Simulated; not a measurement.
Rows from a G0W0 calculation on WS2 (2H monolayer) (G0W0 on PBE, plane waves, PAW; 9×9×1 mesh, 414 empty bands, screening to 80 eV), in eV. Spin-orbit coupling is left out.

```csv
row,k,band,start,Σx,Σc at the solution,Vxc
A,"(0.333, 0.333, 0.000)",c2,-2.394,-12.142,-4.218,-17.021
B,"(0.333, 0.333, 0.000)",c1,-3.766,-15.850,-3.478,-19.924
C,"(0.333, 0.333, 0.000)",v2,-8.116,-19.866,2.765,-16.645
D,"(0.333, 0.333, 0.000)",v1,-5.686,-18.827,0.442,-18.156
```

Give the quasiparticle energies and the shift of each level.

The quasiparticle equation reads E = start + Σx + Σc(E) − Vxc.

```csv
row,E (eV),shift (eV)
A,-1.734,+0.660
B,-3.170,+0.596
C,-8.572,−0.456
D,-5.915,−0.229
```

The gap over the computed points goes from 1.92 eV to 2.74 eV.

Limits: not at the basis limit; coarse mesh for a sheet; no spin-orbit coupling.

Measured cost: 26 s on 1 × NVIDIA H100 80GB HBM3 (shared by up to 3 runs) with 3 threads of AMD EPYC 7R13 (Zen 3), shared host (G0W0, PBE, WS2, 3 atoms, k-mesh 9×9×1, cutoff 420 eV, 414 empty bands, screening cutoff 80 eV, contour deformation).

[Paths, hosts, dates, memory and timing lines, banners, echoed tables and standing remarks are left out of the program output.]

[Logs are printed without paths, hosts, clocks, repeated set-up lines and the standing remarks that a program may print on its own settings, such as how far it seeks lower states.]

[Runs of the session that timed out or met a known fault of the program may be left out.]

[Cells called generated may have been cut or substituted from an entry of the Crystallography Open Database or the Materials Project.]

[Hosts, paths, dates, database ids (printed as entryN), source tags and the programs' standing remarks are cut or masked in the printed files.]
